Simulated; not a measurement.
Entries from a set of simulations; values are calculated unless marked as measured.

```json
{"subject": "Simulated STM of Co monolayer on V(110), started antiferromagnetic", "lattice_ang": [[4.2709, 0.0, 0.0], [0.0, 3.02, 0.0], [0.0, 0.0, 25.3157]], "atoms": [["V", 0.0, 0.0, 0.3358], ["V", 0.5, 0.5, 0.3358], ["V", 0.0, 0.5, 0.4201], ["V", 0.5, 0.0, 0.4201], ["V", 0.0, 1.0, 0.5019], ["V", 0.5, 0.5, 0.5019], ["V", 0.0, 0.5, 0.5855], ["V", 0.5, 1.0, 0.5855], ["Co", 0.0, 1.0, 0.6557], ["Co", 0.5, 0.5, 0.6557]], "method": "plane-wave DFT, PBE, built-in PAW; Tersoff-Hamann images (and 1 further level or step)", "program": "unnamed code", "settings_of_one_run": "cutoff 420 eV, 14×20×1 k-mesh, Fermi-Dirac occupations, smearing width 0.05 eV, collinear spin, surface Co monolayer on V(110), started antiferromagnetic, biases (-0.1, -0.5, -1, 0.1, 0.5, 1) V, heights (3, 5) Å, starting moments 0 0 0 0 0 0 0 0 3 -3 μB", "cost": "4 runs, 59 min in all on 4 threads of Arm Neoverse N1, shared host (the runs of this entry)", "notes": "In doubt: warnings of the run leave room for a lower electronic state, so energies may not be the lowest and differences between runs may mislead. The run is spin-polarised, with a total moment of 0.00 μB a cell (absolute 2.83). The program’s warnings: look outside group, minimisation memory short and other magnetic order. Windows of 0.1 eV or less hold few states of the mesh, so their images are sensitive to sampling. The in-plane cell was held at the value typed in, not relaxed. The program flags that a lower electronic or magnetic state may exist in some of these runs, so differences between them are in doubt.", "results": {"work_function": "4.27 eV", "filled_states_sample_bias_minus_0p1_v_setpoint_the_mean_density_at_3_a": "corrugation 0.063 Å, highest over Co", "filled_states_sample_bias_minus_0p1_v_setpoint_the_mean_density_at_5_a": "corrugation 0.0048 Å, too flat to name a site", "filled_states_sample_bias_minus_0p5_v_setpoint_the_mean_density_at_3_a": "corrugation 0.041 Å, highest over Co", "filled_states_sample_bias_minus_0p5_v_setpoint_the_mean_density_at_5_a": "corrugation 0.0033 Å, too flat to name a site", "filled_states_sample_bias_minus_1_v_setpoint_the_mean_density_at_3_a": "corrugation 0.022 Å, highest 0.7 Å off the nearest upper atom (Co)", "filled_states_sample_bias_minus_1_v_setpoint_the_mean_density_at_5_a": "corrugation 0.0016 Å, too flat to name a site", "empty_states_sample_bias_plus_0p1_v_setpoint_the_mean_density_at_3_a": "corrugation 0.065 Å, highest over Co", "empty_states_sample_bias_plus_0p1_v_setpoint_the_mean_density_at_5_a": "corrugation 0.0065 Å, too flat to name a site", "empty_states_sample_bias_plus_0p5_v_setpoint_the_mean_density_at_3_a": "corrugation 0.040 Å, highest over Co", "empty_states_sample_bias_plus_0p5_v_setpoint_the_mean_density_at_5_a": "corrugation 0.0035 Å, too flat to name a site", "empty_states_sample_bias_plus_1_v_setpoint_the_mean_density_at_3_a": "corrugation 0.043 Å, highest over Co", "empty_states_sample_bias_plus_1_v_setpoint_the_mean_density_at_5_a": "corrugation 0.0042 Å, too flat to name a site"}}
```

[Logs are printed without paths, hosts, clocks, repeated set-up lines and the standing remarks that a program may print on its own settings, such as how far it seeks lower states.]

[Hosts, paths, dates, database ids (printed as entryN), source tags and the programs' standing remarks are cut or masked in the printed files.]
